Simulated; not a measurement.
# Is CuNi3C (Ni3CuC antiperovskite) a stable metal?

The plan: relax CuNi3C (Ni3CuC antiperovskite), check its phonons, and, if the lattice is stable, compute its Eliashberg function and ρ(T).

Program: an electronic-structure code. Level of theory: DFT PBEsol, scalar-relativistic, plane waves, PAW. Results are calculated unless marked as measured.

The structure was built from a prototype and need not be the compound's stable phase.

## 1. Set-up

It takes space group Pm-3m (No. 221, cubic). The conventional cell has a = 3.646 Å, b = 3.646 Å, c = 3.646 Å, α = 90.00°, β = 90.00°, γ = 90.00°. Nearest to Cu lie 12 Ni at 2.58 Å. Nearest to Ni lie 2 C at 1.82 Å and 8 Ni at 2.58 Å and 4 Cu at 2.58 Å. Nearest to C lie 6 Ni at 1.82 Å. Farther neighbours are not listed.

## 2. Rough relaxation

Large forces or a large pressure at the start call for a first relaxation with loose thresholds.

Contents of input.yaml:

```yaml
crystal:
  lattice:
    - [3.64612, 0.0, 0.0]
    - [0.0, 3.64612, 0.0]
    - [0.0, 0.0, 3.64612]
  atoms:
    - { symbol: Cu, position: [0.0, 0.0, 0.0] }
    - { symbol: Ni, position: [0.5, 0.5, 0.0], spin: 0.13 }
    - { symbol: Ni, position: [0.5, 0.0, 0.5], spin: 0.13 }
    - { symbol: Ni, position: [0.0, 0.5, 0.5], spin: 0.13 }
    - { symbol: C, position: [0.5, 0.5, 0.5] }
kpoints:
  mp_grid: { grid: [6, 6, 6] }
hamiltonian:
  xc: pbesol
scf:
  occupations: { method: gaussian, width: 0.1 }
output:
  forces: true
  stress: true
  eigenvalues: true
  populations: true
magnetization:
  spin_polarized: true
relax:
  adjacent_minimum: "off"
  f_tol: 0.05
  max_steps: 80
  cell: { stress_tol: 0.5 }
```

Run with:

```bash
$ dft run input.yaml --threads 4 --pin off --max-ram 16384MiB --backend cpu --events-out ev --progress --plain --runs-dir out
```

Numbers of over 12 decimals in the logs are rounded to 6 here.

The log of the run:

```text
The last accepted step is kept in <dir> (removed where the run ends without a failure and the disk answers)
Engine: dft, aarch64-unknown-linux-gnu
Pseudopotentials: kind: paw
Pseudopotential: Cu, paw, valence charge 19, recommended cutoff 420 eV (normal), Cu.paw
Pseudopotential: Ni, paw, valence charge 18, recommended cutoff 420 eV (normal), Ni.paw
Pseudopotential: C, paw, valence charge 4, recommended cutoff 420 eV (normal), C.paw
Functional definition: PBEsol
  exchange = pbesol_x
  correlation = pbesol_c
Crystal: 5 atoms, lattice volume = 48.472 Å³
Basis set: ecut = 420 eV, 949 PW (Γ), exchange–correlation on 50×50×50 points (8 copies of the dense FFT grid, shifted against one another)
Bands: 47, of which v1, the nominal top of the filled ones, is band 39 counted from 1 (38 counted from 0)
Symmetry: 48 space group operations
Space group: Pm-3m (ITA 221), of the structure as read, at distance tolerance 3.6e-5 Å
Magnetic group: BNS 221.92 (UNI 1594), of the structure as read, at distance tolerance 3.6e-5 Å
k-points: 20 of 216
Non-local potential: Cu, projectors of the file, l = 0: 3, l = 1: 2, l = 2: 3, l = 3: 1
Non-local potential: Ni, projectors of the file, l = 0: 3, l = 1: 2, l = 2: 3, l = 3: 1
Non-local potential: C, projectors of the file, l = 0: 2, l = 1: 2, l = 2: 1
PAW form: soft (Blöchl's): semilocal exchange-correlation on the pseudo side does not see the compensation charge
PAW frozen core: Cu, regenerated for the run's functional, and the local potential with it (the file was generated under x = pbe(κ = 0.804, μ = 0.219515), c = pbe(β = 0.066725))
PAW frozen core: Ni, regenerated for the run's functional, and the local potential with it (the file was generated under x = pbe(κ = 0.804, μ = 0.219515), c = pbe(β = 0.066725))
PAW frozen core: C, regenerated for the run's functional, and the local potential with it (the file was generated under x = pbe(κ = 0.804, μ = 0.219515), c = pbe(β = 0.066725))
PAW one-centre angular grid: Cu, 590 points (default); XC on 64 Gauss nodes
PAW one-centre angular grid: Ni, 590 points (default); XC on 64 Gauss nodes
PAW one-centre angular grid: C, 110 points (default); XC on 64 Gauss nodes
Initial density: superposition of atomic densities (chi_scale 0.1, normalization cell, long waves kept (reshape's long-wave potential 0.00 eV rms))
Starting moments: Σ|m| = 0.39 μB on 3 of 5 sites
Initial wavefunctions: pseudopotential atomic-orbital guess
Functional: x = pbesol(κ = 0.804, μ = 0.123457), c = pbesol(β = 0.046)
SCF iter   1: F=—  HF=-24246.651452 eV  |F-HF|=—  |Δ(HF+E_count)|=         —  Δρ=1.43e-1 (↑1.35e-1 ↓1.43e-1)  dr2=3.24e1  dr2_m=1.17e-2  M=0.460 μB ∫|m|=0.467 μB  β_m=0.30  ethr=3.10e-3  ⟨swp⟩=5.9  Hψ=5958  notcnv=0  defer=17
Mixer restart at iter 1: flushing history
preconditioner: auto → Kerker (q_TF=auto, 2.947 Å⁻¹)  [metal: Δε(μ)=0.013 eV  Ē_g=8.357 eV  σ=0.100 eV  W_gap=0.08  n_scr=18 (ndim 8)  ℏωp=35.8 eV  f_vac=0.000  D(μ)=10.52/eV (n_scr^D=202)]
spin=Collinear: Kerker preconditioning applied to the charge; magnetization (m = ρ↑ − ρ↓) channel mixes plain (no charge-response kernel on spin).
SCF iter   2: F=—  HF=-24247.975489 eV  |F-HF|=—  |Δ(HF+E_count)|=    1.32e0  Δρ=5.90e-2 (↑5.51e-2 ↓5.90e-2)  dr2=2.73e0  dr2_m=5.63e-3  M=0.426 μB ∫|m|=0.435 μB  β_m=0.27  ethr=3.10e-3  ⟨swp⟩=3.0  Hψ=4520  notcnv=0  defer=106
SCF iter   3: F=—  HF=-24247.250700 eV  |F-HF|=—  |Δ(HF+E_count)|=   7.25e-1  Δρ=2.71e-2 (↑2.71e-2 ↓2.63e-2)  dr2=1.26e0  dr2_m=3.02e-3  M=0.414 μB ∫|m|=0.429 μB  β_m=0.35  ethr=3.10e-3  ⟨swp⟩=2.5  Hψ=4129  notcnv=0  defer=107
SCF iter   4: F=—  HF=-24248.897748 eV  |F-HF|=—  |Δ(HF+E_count)|=    1.65e0  Δρ=2.13e-2 (↑2.13e-2 ↓2.04e-2)  dr2=1.12e0  dr2_m=6.87e-4  M=0.402 μB ∫|m|=0.422 μB  β_m=0.51  ethr=1.64e-3  ⟨swp⟩=2.2  Hψ=2762  notcnv=0  defer=110
SCF iter   5: F=—  HF=-24249.933538 eV  |F-HF|=—  |Δ(HF+E_count)|=    1.04e0  Δρ=1.34e-2 (↑1.29e-2 ↓1.34e-2)  dr2=3.50e-1  dr2_m=1.68e-4  M=0.419 μB ∫|m|=0.431 μB  β_m=0.68  ethr=1.45e-3  ⟨swp⟩=2.3  Hψ=2410  notcnv=0  defer=110
SCF iter   6: F=—  HF=-24249.918018 eV  |F-HF|=—  |Δ(HF+E_count)|=   1.55e-2  Δρ=1.92e-2 (↑1.87e-2 ↓1.92e-2)  dr2=4.37e-1  dr2_m=1.13e-4  M=0.428 μB ∫|m|=0.431 μB  β_m=0.78  ethr=4.54e-4  ⟨swp⟩=2.8  Hψ=3354  notcnv=0  defer=108
SCF iter   7: F=—  HF=-24249.947144 eV  |F-HF|=—  |Δ(HF+E_count)|=         —  Δρ=1.03e-2 (↑1.00e-2 ↓1.03e-2)  dr2=1.29e-1  dr2_m=2.14e-5  M=0.435 μB ∫|m|=0.440 μB  β_m=0.78  ethr=4.54e-4  ⟨swp⟩=2.2  Hψ=2336  notcnv=0  defer=108
Mixer restart at iter 7: flushing history
SCF iter   8: F=—  HF=-24250.026431 eV  |F-HF|=—  |Δ(HF+E_count)|=   7.93e-2  Δρ=1.99e-2 (↑1.90e-2 ↓1.99e-2)  dr2=4.47e-1  dr2_m=2.84e-3  M=0.362 μB ∫|m|=0.374 μB  β_m=0.52  ethr=1.68e-4  ⟨swp⟩=2.2  Hψ=3880  notcnv=0  defer=108  recentre
SCF iter   9: F=—  HF=-24249.950353 eV  |F-HF|=—  |Δ(HF+E_count)|=   7.61e-2  Δρ=7.26e-3 (↑6.97e-3 ↓7.26e-3)  dr2=6.64e-2  dr2_m=5.57e-5  M=0.430 μB ∫|m|=0.435 μB  β_m=0.49  ethr=1.68e-4  ⟨swp⟩=2.1  Hψ=3774  notcnv=0  defer=108
SCF iter  10: F=—  HF=-24249.947316 eV  |F-HF|=—  |Δ(HF+E_count)|=   3.04e-3  Δρ=1.36e-3 (↑1.19e-3 ↓1.36e-3)  dr2=2.69e-3  dr2_m=2.52e-5  M=0.421 μB ∫|m|=0.426 μB  β_m=0.60  ethr=8.62e-5  ⟨swp⟩=2.0  Hψ=2577  notcnv=0  defer=108
SCF iter  11: F=—  HF=-24249.947119 eV  |F-HF|=—  |Δ(HF+E_count)|=   1.98e-4  Δρ=5.60e-4 (↑3.95e-4 ↓5.60e-4)  dr2=3.18e-4  dr2_m=3.62e-6  M=0.420 μB ∫|m|=0.426 μB  β_m=0.53  ethr=3.50e-6  ⟨swp⟩=2.0  Hψ=2316  notcnv=0  defer=108
SCF iter  12: F=—  HF=-24249.947139 eV  |F-HF|=—  |Δ(HF+E_count)|=   2.07e-5  Δρ=1.75e-4 (↑1.75e-4 ↓1.37e-4)  dr2=2.40e-5  dr2_m=2.42e-7  M=0.420 μB ∫|m|=0.426 μB  β_m=0.53  ethr=4.13e-7  ⟨swp⟩=2.0  Hψ=2549  notcnv=0  defer=108
SCF iter  13: F=—  HF=-24249.947173 eV  |F-HF|=—  |Δ(HF+E_count)|=   3.42e-5  Δρ=4.71e-5 (↑3.37e-5 ↓4.71e-5)  dr2=1.84e-6  dr2_m=2.17e-7  M=0.421 μB ∫|m|=0.427 μB  β_m=0.76  ethr=3.11e-8  ⟨swp⟩=2.1  Hψ=2678  notcnv=0  defer=108
SCF iter  14: F=—  HF=-24249.947177 eV  |F-HF|=—  |Δ(HF+E_count)|=   3.70e-6  Δρ=4.19e-5 (↑2.05e-5 ↓4.19e-5)  dr2=1.20e-6  dr2_m=8.08e-8  M=0.421 μB ∫|m|=0.427 μB  β_m=0.88  ethr=2.39e-9  ⟨swp⟩=2.1  Hψ=2843  notcnv=0  defer=108
SCF iter  15: F=—  HF=-24249.947177 eV  |F-HF|=—  |Δ(HF+E_count)|=   3.07e-7  Δρ=1.79e-5 (↑1.79e-5 ↓1.10e-5)  dr2=1.97e-7  dr2_m=1.93e-8  M=0.421 μB ∫|m|=0.427 μB  β_m=0.94  ethr=1.56e-9  ⟨swp⟩=2.0  Hψ=2687  notcnv=0  defer=108
[...]
SCF iter  10: F=—  HF=-24250.004545 eV  |F-HF|=—  |Δ(HF+E_count)|=   6.40e-6  Δρ=1.69e-5 (↑6.20e-6 ↓1.69e-5)  dr2=2.19e-7  dr2_m=1.74e-8  M=0.518 μB ∫|m|=0.528 μB  β_m=0.85  ethr=2.14e-8  ⟨swp⟩=2.0  Hψ=2792  notcnv=0
SCF iter  11: F=-24250.004545 eV  HF=-24250.004545 eV  |F-HF|=4.59e-8  |Δ(HF+E_count)|=   7.31e-8  Δρ=7.29e-6 (↑7.15e-6 ↓7.29e-6)  dr2=5.50e-8  dr2_m=6.76e-11  M=0.518 μB ∫|m|=0.528 μB  ethr=2.85e-10  ⟨swp⟩=3.0  Hψ=6679  notcnv=0
SCF 3 converged in 11 iterations: F = -24250.004545 eV  dr2 = 5.50e-8
relax step   3: F+E_penalty+E_count = -24250.00454468 eV  Δ(F+E_penalty+E_count) = -1.626e-2 eV  max|allowed force component| = 3.955e-29 eV/Å  Δτ_max = 0.0000 Å  P = +0.335 GPa  Ω = 50.389 Å³  energy of the carried Pulay correction = -2.559e-3 eV  (11 SCF iters, dr2 threshold 5.00e-7 eV, accepted)
Initial wavefunctions: pseudopotential atomic-orbital guess (no wavefunctions were taken with the density)
iter 1 solved again at ethr=4.68e-8 eV; its pass at ethr=3.10e-3 eV (dr2=3.60e-5 eV) is discarded
SCF iter   1: F=—  HF=-24250.007217 eV  |F-HF|=—  |Δ(HF+E_count)|=         —  Δρ=4.31e-4 (↑4.29e-4 ↓4.31e-4)  dr2=2.79e-5  dr2_m=3.27e-7  M=0.519 μB ∫|m|=0.528 μB  β_m=0.65  ethr=4.68e-8  ⟨swp⟩=3.5  Hψ=11817  notcnv=0
preconditioner: auto → none  [metal: Δε(μ)=0.032 eV  Ē_g=8.906 eV  σ=0.100 eV  W_gap=0.17  n_scr=6 (ndim 8)  ℏωp=35.1 eV  f_vac=0.000  D(μ)=5.40/eV (n_scr^D=80)]
SCF iter   2: F=—  HF=-24250.007337 eV  |F-HF|=—  |Δ(HF+E_count)|=   1.20e-4  Δρ=2.63e-4 (↑2.63e-4 ↓2.63e-4)  dr2=6.92e-5  dr2_m=3.30e-8  M=0.518 μB ∫|m|=0.528 μB  β_m=0.31  ethr=3.63e-8  ⟨swp⟩=2.0  Hψ=3020  notcnv=0  recentre
SCF iter   3: F=—  HF=-24250.007310 eV  |F-HF|=—  |Δ(HF+E_count)|=   2.65e-5  Δρ=2.12e-4 (↑2.12e-4 ↓2.11e-4)  dr2=6.34e-6  dr2_m=9.03e-8  M=0.519 μB ∫|m|=0.528 μB  β_m=0.32  ethr=3.63e-8  ⟨swp⟩=2.0  Hψ=2784  notcnv=0
SCF iter   4: F=—  HF=-24250.007335 eV  |F-HF|=—  |Δ(HF+E_count)|=   2.45e-5  Δρ=1.14e-4 (↑1.14e-4 ↓1.13e-4)  dr2=2.34e-6  dr2_m=2.28e-8  M=0.518 μB ∫|m|=0.528 μB  β_m=0.29  ethr=8.23e-9  ⟨swp⟩=2.0  Hψ=2474  notcnv=0
SCF iter   5: F=—  HF=-24250.007344 eV  |F-HF|=—  |Δ(HF+E_count)|=   9.78e-6  Δρ=2.93e-5 (↑2.93e-5 ↓2.72e-5)  dr2=3.10e-7  dr2_m=6.39e-9  M=0.519 μB ∫|m|=0.528 μB  β_m=0.61  ethr=3.04e-9  ⟨swp⟩=2.0  Hψ=2218  notcnv=0
SCF iter   6: F=—  HF=-24250.007342 eV  |F-HF|=—  |Δ(HF+E_count)|=   2.40e-6  Δρ=1.05e-5 (↑7.62e-6 ↓1.05e-5)  dr2=1.14e-7  dr2_m=5.42e-9  M=0.519 μB ∫|m|=0.528 μB  β_m=0.53  ethr=4.03e-10  ⟨swp⟩=2.0  Hψ=2795  notcnv=0
SCF iter   7: F=—  HF=-24250.007342 eV  |F-HF|=—  |Δ(HF+E_count)|=   2.24e-7  Δρ=7.08e-6 (↑2.29e-6 ↓7.08e-6)  dr2=1.99e-8  dr2_m=4.52e-9  M=0.519 μB ∫|m|=0.528 μB  β_m=0.63  ethr=1.47e-10  ⟨swp⟩=2.0  Hψ=2774  notcnv=0
SCF iter   8: F=—  HF=-24250.007342 eV  |F-HF|=—  |Δ(HF+E_count)|=   7.25e-8  Δρ=7.18e-6 (↑2.20e-6 ↓7.18e-6)  dr2=2.41e-8  dr2_m=5.56e-9  M=0.518 μB ∫|m|=0.528 μB  β_m=0.81  ethr=2.58e-11  ⟨swp⟩=2.0  Hψ=2576  notcnv=0
SCF iter   9: F=—  HF=-24250.007342 eV  |F-HF|=—  |Δ(HF+E_count)|=   7.65e-7  Δρ=2.42e-5 (↑1.46e-5 ↓2.42e-5)  dr2=5.85e-7  dr2_m=1.32e-8  M=0.518 μB ∫|m|=0.527 μB  β_m=0.77  ethr=2.58e-11  ⟨swp⟩=3.2  Hψ=4304  notcnv=0  recentre
SCF iter  10: F=—  HF=-24250.007342 eV  |F-HF|=—  |Δ(HF+E_count)|=   8.29e-7  Δρ=1.67e-6 (↑7.91e-7 ↓1.67e-6)  dr2=2.28e-9  dr2_m=1.17e-10  M=0.518 μB ∫|m|=0.528 μB  β_m=0.69  ethr=2.58e-11  ⟨swp⟩=3.0  Hψ=4194  notcnv=0
SCF iter  11: F=-24250.007342 eV  HF=-24250.007342 eV  |F-HF|=1.46e-10  |Δ(HF+E_count)|=   3.34e-9  Δρ=4.04e-7 (↑2.43e-7 ↓4.04e-7)  dr2=1.58e-10  dr2_m=3.89e-12  M=0.518 μB ∫|m|=0.528 μB  ethr=2.97e-12  ⟨swp⟩=2.3  Hψ=6550  notcnv=0
SCF 4 converged in 11 iterations: F = -24250.007342 eV  dr2 = 1.58e-10
relax step   4: F+E_penalty+E_count = -24250.00734238 eV  Δ(F+E_penalty+E_count) = -2.798e-3 eV  max|allowed force component| = 1.298e-28 eV/Å  Δτ_max = 0.0000 Å  P = +0.384 GPa  Ω = 50.389 Å³  stress off target by 3.84e-1 GPa  SCF on the basis re-selected at this cell (its energy is not comparable with the rows above)  (11 SCF iters)
basis re-selected at this cell: Δ(F+E_penalty+E_count) = -2.798e-3 eV, ΔP = +0.048 GPa vs the last step (what re-selecting the basis moved, of the pressure what is left beyond the Pulay correction that the steps carried, after the strain that the cell walked since its last selection, with what the two solves' SCF thresholds leave and, on support functions, any second-order correction that the steps lacked; it is no m [...]
SCF converged after 11 iterations
Magnetization: 0.5184 μB (38.7592 up, 38.2408 down)
Absolute magnetization: 0.5279 μB (∫|ρ↑−ρ↓|, with the PAW one-centre terms)
Spin contamination: 0.0027 ħ² per cell (⟨S²⟩ above its minimum at these occupations)
Per-site moments (μB) at R_I (Å): [(-0.0023125, 1.077343), (0.144243, 0.761796), (0.144243, 0.761796), (0.144243, 0.761796), (0.030728, 0.761796)]
Free energy (F): -24250.007342 eV
Harris-Foulkes:  -24250.007342 eV  (|F-HF|=1.46e-10)
Internal energy: -24249.980324 eV  (E = F + TS)
E sigma→0 (E₀):  -24249.993833 eV
Entropy (-TS):   -0.027019 eV (-5.404 meV/atom)
Fermi energy:    16.976534 eV
--- Per-component energies (eV) ---
  E_band       = -1237.262911
  E_kinetic    = 1241.351739
  E_local      = -14940.967656  (includes V_loc(G=0)·N_el)
  E_nonlocal   = 2334.346210
  E_hartree    = 6333.202208
  E_xc         = -391.392446
  E_vxc        = -504.343872  (∫ρ·V_xc dr)
  E_paw        = -6510.531962  (= ΣΔE_a)
  E_vpaw       = -2034.053981  (= ΣTr[D̂ρ^β])
  E_aug_tail   = 0.001415  (compensation charges beyond the density's cutoff)
  E_ewald      = -12316.809002
  E_core_change = 0.819169  (= ΣΔE_core)
  E_smearing   = -0.027019  (= −TS)
  E_closure    = 0.000000  (closes the sum)
  Σ components = -24250.007342   (vs F -24250.007342, Δ=0.00e0)
--- Forces (eV/Å), atoms counted from 1 ---
  atom   1  Cu     0.00000000    -0.00000000     0.00000000
  atom   2  Ni    -0.00000000    -0.00000000     0.00000000
  atom   3  Ni     0.00000000     0.00000000     0.00000000
  atom   4  Ni    -0.00000000    -0.00000000     0.00000000
  atom   5  C     -0.00000000     0.00000000    -0.00000000
  max |Σ_I F_I| component: 1.07e-28 eV/Å
--- Stress (GPa, compression-positive) ---
        0.383836       0.000000      -0.000000
        0.000000       0.383836       0.000000
       -0.000000      -0.000000       0.383836
  P = ⅓ Tr σ = 0.3838 GPa (3.838 kbar)
--- Band table (eV; the first three rows and the last of 40) ---
  k-point 0 ↑: bands = [... 35 lower, 16.1004, 16.4169, 16.4169, 16.4169, 16.5108, 20.5198, 22.7493, 22.7493, ... 4 higher]
  k-point 1 ↑: bands = [... 35 lower, 16.1655, 16.4031, 16.4031, 16.4100, 16.4154, 20.6685, 21.7685, 22.9469, ... 4 higher]
  k-point 2 ↑: bands = [... 35 lower, 16.1010, 16.1600, 16.4128, 16.9085, 16.9085, 20.9577, 21.1227, 23.2193, ... 4 higher]
  k-point 19 ↓: bands = [... 35 lower, 16.4208, 16.4208, 16.4208, 16.4305, 16.4305, 19.0789, 19.0789, 19.0789, ... 4 higher]
--- Relaxed structure (3 steps of the walk, 3 accepted, 1 SCFs on fresh bases) ---
  F+E_penalty+E_count = -24250.00734238 eV   max|allowed force component| = 1.298e-28 eV/Å   (the final SCF, on the basis selected at the relaxed cell)
  cell:  # Å, volume = 50.3889 Å³
    - [3.693558, 0, 0]
    - [0, 3.693558, 0]
    - [0, 0, 3.693558]
  atoms:
    - { symbol: Cu, position: [0, 0, 0] }
    - { symbol: Ni, position: [0.500000, 0.500000, 0] }
    - { symbol: Ni, position: [0.500000, 0, 0.500000] }
    - { symbol: Ni, position: [0, 0.500000, 0.500000] }
    - { symbol: C, position: [0.500000, 0.500000, 0.500000] }
--- Löwdin populations: 5 sites ---
  site symbol       q [e]    m [muB]
     0     Cu     18.7317    -0.0071
     1     Ni     17.5346     0.1491
     2     Ni     17.5346     0.1491
     3     Ni     17.5346     0.1491
     4      C      4.9100     0.0748
  spilling = 0.009799 (of n_electrons = 77.000000)
```

Wall time 11 s (4 threads of Arm Neoverse V1, shared host); peak memory 0.43 GiB.

Step by step:

```tsv
step	energy less that of the first step (eV)	largest force component (eV/Å)	pressure (GPa)	volume (Å³)
1	0.0000	0.0000	10.02	48.47
2	-0.0411	0.0000	5.26	49.36
3	-0.0574	0.0000	0.34	50.39
4*	-0.0602	0.0000	0.38	50.39
```

Relaxation steps marked * repeat the geometry before them on a plane-wave basis chosen anew for their cell, so energy and pressure can jump there.

The run keeps the 48 symmetry operations that it works with, so distortions that break them were not tested.

```tsv
conventional cell, symmetrised	before	after	change
a (Å)	3.646	3.694	+1.3 %
b (Å)	3.646	3.694	+1.3 %
c (Å)	3.646	3.694	+1.3 %
volume (Å³/atom)	9.69	10.08	+4.0 %
```

The relaxed structure:

```xyz
5
Lattice="3.6936 0.0000 0.0000 0.0000 3.6936 0.0000 0.0000 0.0000 3.6936" Properties=species:S:1:pos:R:3 pbc="T T T"
Cu    0.0000    0.0000    0.0000
Ni    1.8468    1.8468    0.0000
Ni    1.8468    0.0000    1.8468
Ni    0.0000    1.8468    1.8468
C     1.8468    1.8468    1.8468
```

This step gave:

* magnetization: 0.5184 μB
* absolute magnetization: 0.5279 μB
* site moments: -0.002312, 0.1442, 0.1442, 0.1442, 0.03073 μB
* pressure: 0.3838 GPa
* volume per atom: 10.08 Å³
* metallic on mesh: yes
* gap on the k-mesh: 0 eV

The largest force is now zero by symmetry and the largest stress component 0.38 GPa.

## 3. Relaxing cell and atoms

Lattice constant and positions set the bands and the force constants, so the cell is relaxed first.

input.yaml, the sections that differ from step 2:

```yaml
crystal:
  lattice:
    - [3.6935583693, 0.0, 0.0]
    - [0.0, 3.6935583693, 0.0]
    - [0.0, 0.0, 3.6935583693]
  atoms:
    - { symbol: Cu, position: [0.0, 0.0, 0.0] }
    - { symbol: Ni, position: [0.5, 0.5, 0.0], spin: 0.16 }
    - { symbol: Ni, position: [0.5, 0.0, 0.5], spin: 0.16 }
    - { symbol: Ni, position: [0.0, 0.5, 0.5], spin: 0.16 }
    - { symbol: C, position: [0.5, 0.5, 0.5] }
kpoints:
  mp_grid: { grid: [8, 8, 8] }
relax:
  adjacent_minimum: "off"
  f_tol: 0.005
  max_steps: 80
  cell: { stress_tol: 0.05 }
# hamiltonian, scf, output, magnetization: as in step 2
```

The log of the run:

```text
[the first part of the log is left out]
  atom   4  Ni    -0.00000000     0.00000000     0.00000000
  atom   5  C      0.00000000    -0.00000000    -0.00000000
  max |Σ_I F_I| component: 1.87e-28 eV/Å
--- Stress (GPa, compression-positive) ---
        0.003077       0.000000       0.000000
        0.000000       0.003077      -0.000000
        0.000000      -0.000000       0.003077
  P = ⅓ Tr σ = 0.0031 GPa (0.031 kbar)
--- Band table (eV; the first three rows and the last of 70) ---
[...]
- [3.695105, 0, 0]
    - [0, 3.695105, 0]
    - [0, 0, 3.695105]
  atoms:
    - { symbol: Cu, position: [0, 0, 0] }
    - { symbol: Ni, position: [0.500000, 0.500000, 0] }
    - { symbol: Ni, position: [0.500000, 0, 0.500000] }
    - { symbol: Ni, position: [0, 0.500000, 0.500000] }
    - { symbol: C, position: [0.500000, 0.500000, 0.500000] }
--- Löwdin populations: 5 sites ---
  site symbol       q [e]    m [muB]
     0     Cu     18.7365    -0.0000
     1     Ni     17.5346     0.0003
     2     Ni     17.5346     0.0003
     3     Ni     17.5346     0.0003
     4      C      4.9075     0.0001
  spilling = 0.009769 (of n_electrons = 77.000000)
```

The job ended after 17 s (4 threads; peak memory 0.49 GiB; 65 s of CPU time).

Little changed from the start: no atom moved by 0.005 Å and no cell edge by 0.1 %.

Numbers from this step:

- magnetization: 0 μB
- absolute magnetization: 0 μB
- pressure: 0.003077 GPa
- volume per atom: 10.09 Å³

The largest force is now zero by symmetry and the largest stress component 0.0031 GPa, small enough for phonons.

(Continued in part 2 of 2.)

[Logs are printed without paths, hosts, clocks, repeated set-up lines and the standing remarks that a program may print on its own settings, such as how far it seeks lower states.]

[Hosts, paths, dates, database ids (printed as entryN), source tags and the programs' standing remarks are cut or masked in the printed files.]
